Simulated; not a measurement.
# Scatterers in a linear C chain, part 5 of 5

Aim: how strongly do single defects scatter electrons in this chain?

DFT PBE, plane waves, PAW; relaxation of a chain's period (the session's first sound run).

So far, transmission at the energy nearest the Fermi level, one spin: step 4 (transmission, 16 atoms, defect one atom moved sideways, not relaxed) 0.989; step 7 (transmission between the leads, 16 atoms, defect one C replaced by Ag) 0.267; step 10 (transmission between the leads, 17 atoms, defect O placed at the side, bridge …) 0.590.

### Step 12. A repeat with changed settings

This step: DFT PBE, plane waves, PAW; transmission of a junction in a chain; changed: output.transmission.reduced_basis = false, output.transmission.temperature = 600.0.

System of this step: linear C chain, one atom moved sideways, not relaxed. The cell holds 16 atoms: 16 C. Its edges and angles: a = 7.500 Å, b = 7.500 Å, c = 20.520 Å, α = 90.0°, β = 90.0°, γ = 90.0°. Regions: held atoms, 8 atoms (8 C); free atoms, 8 atoms (8 C). Vacuum lies along a and b. The structure's axis is c.

The atoms of the transmission run (one atom moved sideways, not relaxed) are kept and the input is varied, to see whether the result depends on it. The ELF is not written this time.

The input, input.yaml:

```yaml
crystal:
  lattice:
    - [7.5, 0.0, 0.0]
    - [0.0, 7.5, 0.0]
    - [0.0, 0.0, 20.5202488094]
  atoms:
    - { symbol: C, position: [0.5, 0.5, 0.0] }
    - { symbol: C, position: [0.5, 0.5, 0.0625] }
    - { symbol: C, position: [0.5, 0.5, 0.125] }
    - { symbol: C, position: [0.5, 0.5, 0.1875] }
    - { symbol: C, position: [0.5, 0.5, 0.25] }
    - { symbol: C, position: [0.5, 0.5, 0.3125] }
    - { symbol: C, position: [0.5, 0.5, 0.375] }
    - { symbol: C, position: [0.5, 0.5, 0.4375] }
    - { symbol: C, position: [0.66, 0.5, 0.5] }
    - { symbol: C, position: [0.5, 0.5, 0.5625] }
    - { symbol: C, position: [0.5, 0.5, 0.625] }
    - { symbol: C, position: [0.5, 0.5, 0.6875] }
    - { symbol: C, position: [0.5, 0.5, 0.75] }
    - { symbol: C, position: [0.5, 0.5, 0.8125] }
    - { symbol: C, position: [0.5, 0.5, 0.875] }
    - { symbol: C, position: [0.5, 0.5, 0.9375] }
kpoints:
  mp_grid: { grid: [1, 1, 6] }
scf:
  occupations: { method: fermi_dirac, width: 0.05 }
hamiltonian:
  xc: pbe
output:
  transmission:
    e_range: [-2, 2]
    de: 0.035
    kmesh: [1, 1]
    reduced_basis: false
    leads: [[15, 0]]
    temperature: 600.0
  dos: { projected: true, e_range: [-4, 3] }
  write_potential: true
  write_density: true
  volumetric_format: npy
```

Run with:

```sh
$ dft run input.yaml --threads 4 --pin off --max-ram 8192MiB --backend cpu --events-out ev --progress --plain --runs-dir out
```

Numbers of over 12 decimals in the logs are rounded to 6 here.

The log of the run:

```text
[...]
Crystal: 16 atoms, lattice volume = 1154.264 Å³
Basis set: ecut = 420 eV, 22613 PW (Γ)
Bands: 48, of which v1, the nominal top of the filled ones, is band 32 counted from 1 (31 counted from 0)
Symmetry: 4 space group operations
[...]
k-points: 4 of 6
[...]
SCF iter   1: F=—  HF=-3993.561365 eV  |F-HF|=—  |Δ(HF+E_count)|=         —  Δρ=4.42e-3  dr2=4.55e-1  ethr=1.77e-3  ⟨swp⟩=13.8  Hψ=1323  notcnv=0  defer=13
[...]
SCF iter  10: F=-3993.533677 eV  HF=-3993.533677 eV  |F-HF|=1.52e-8  |Δ(HF+E_count)|=   6.31e-8  Δρ=1.22e-6  dr2=3.41e-8  ethr=1.56e-10  ⟨swp⟩=21.5  Hψ=1115  notcnv=0
SCF 1 converged in 10 iterations: F = -3993.533677 eV  dr2 = 3.41e-8
[...]
transmission: 6 of 29 steps passed
transmission: 10 of 29 steps passed
[...]
transmission: 29 of 29 steps passed
[...]
SCF converged after 10 iterations
Free energy (F): -3993.533677 eV
[...]
Internal energy: -3993.477619 eV  (E = F + TS)
E sigma→0 (E₀):  -3993.505648 eV
Entropy (-TS):   -0.056058 eV (-3.504 meV/atom)
Fermi energy:    -3.963156 eV
[...]
--- Band table (eV) ---
  k-point 0: bands = [... 28 lower, -5.9266, -5.5005, -4.8116, -3.9594, -3.7527, -3.6474, -2.6582, -1.6986, ... 12 higher]
  k-point 1: bands = [... 28 lower, -5.8886, -5.3795, -4.8541, -4.0633, -3.9166, -3.3268, -2.6826, -1.8380, ... 12 higher]
  k-point 2: bands = [... 28 lower, -5.8150, -5.1385, -4.9365, -4.3941, -3.8345, -2.9660, -2.7340, -2.1292, ... 12 higher]
  k-point 3: bands = [... 28 lower, -5.7780, -4.9778, -4.9618, -4.5962, -3.7941, -2.7614, -2.7280, -2.3513, ... 12 higher]
--- Transmission ---
  basis      : 497 plane waves across, 29 finite elements along
  points     : 1, standing for a mesh of 1 x 1
[...]
filled         : 62.1 meV over the level at which it is neutral
    channels       : 2.000000e0 a spin
[...]
junction   : crystal 0 to crystal 0, 0.11 to 19.35 Å
    transmission   : 9.889861e-1 a spin
    conductance    : 1.3623e14 S/m² at 600 K (1.3623e14 on every other energy)
[...]
resistance     : 3.7109e-3 Ω µm² beyond half of each lead's own
```

The job ended after 2.2 min (4 threads of Intel Xeon Platinum 8488C (Sapphire Rapids), shared host; peak memory 3 GiB; 8.4 min of CPU time).

This step gave:

- energy at zero smearing: -3993.5056 eV
- transmission at the energy nearest the Fermi level, one spin: 0.9890
- step of the lead's Hamiltonian: 13.3 meV
- conductance of the junction: 0.9890 G₀

The transmission, one spin by energy, zero at the Fermi level:

energy (eV), transmission, one spin and a bar from the least value:
```
   -2.000       0.39 
   -1.790       0.44 ###
   -1.615       0.50 #####
   -1.405       0.58 #########
   -1.195       0.66 ############
   -0.985       0.73 ################
   -0.810       0.79 ###################
   -0.600       0.86 ######################
   -0.390       0.91 ########################
   -0.215       0.95 ##########################
   -0.005       0.99 ############################
    0.205       1.02 #############################
    0.415       1.04 ##############################
    0.485       1.04 ##############################
    0.590       1.04 ##############################
    0.800       1.01 #############################
    1.010       0.95 ##########################
    1.185       0.89 #######################
    1.395       0.79 ##################
    1.605       0.68 ##############
    1.815       0.58 #########
```

The open channels of the lead, one spin stays at 2 for energy from -2 to 1.99 eV.

It took 2.2 min against 12 s for the run it varies, and the conductance is 0.989 G₀ against 0.990 G₀.

The transmission at the energy nearest the Fermi level, one spin, channels at the energy nearest the Fermi level, one spin, step of the lead's Hamiltonian and conductance of the junction stay within 0.2 % plus 0.001 of the run it varies.

### Step 13. Summary of results

* conductance of the perfect wire: 2.00 G₀
* conductance, one atom moved sideways, not relaxed: 0.990 G₀
* thermopower, one atom moved sideways, not relaxed: -1.27 μV/K
* conductance, one C replaced by Ag: 0.267 G₀
* thermopower, one C replaced by Ag: 3.46 μV/K
* conductance, O placed at the side, bridge site: 0.591 G₀
* thermopower, O placed at the side, bridge site: -3.51 μV/K

What this shows: The lowest conductance comes with one C replaced by Ag (0.267 G₀) and the highest with one atom moved sideways, not relaxed (0.990 G₀). With one atom moved sideways, not relaxed, 49 % of the conductance of that run's own lead (2.00 G₀) is left. With one C replaced by Ag, 13 % of the conductance of that run's own lead (2.00 G₀) is left, so it blocks most of the current. With O placed at the side, bridge site, 30 % of the conductance of that run's own lead (2.00 G₀) is left. Transport is coherent and elastic here: the atoms are frozen, so scattering by vibrations plays no part. With O placed at the side, bridge site several atoms of the wire itself moved far in the relaxation, so the changed stretch between the held leads may scatter as well as the defect. Adsorbates are named by the site where they were placed; the distances after each relaxation show where they ended. The free region is short: held atoms still bear up to 1.4 eV/Å after a relaxation. In 1 run the program finds the step of the lead's Hamiltonian too large, so longer leads may change the transmission. The adsorbed O moved by 0.9 Å in the relaxation, so the site named is where it was put. A cell with an odd number of electrons ran without spin; a level of the scatterer near the Fermi level could split if spin were allowed. The lead's cell of one atom keeps the chain straight and evenly spaced; a zigzag or dimerised form may lie lower.

[Logs are printed without paths, hosts, clocks, repeated set-up lines and the standing remarks that a program may print on its own settings, such as how far it seeks lower states.]

[Hosts, paths, dates, database ids (printed as entryN), source tags and the programs' standing remarks are cut or masked in the printed files.]
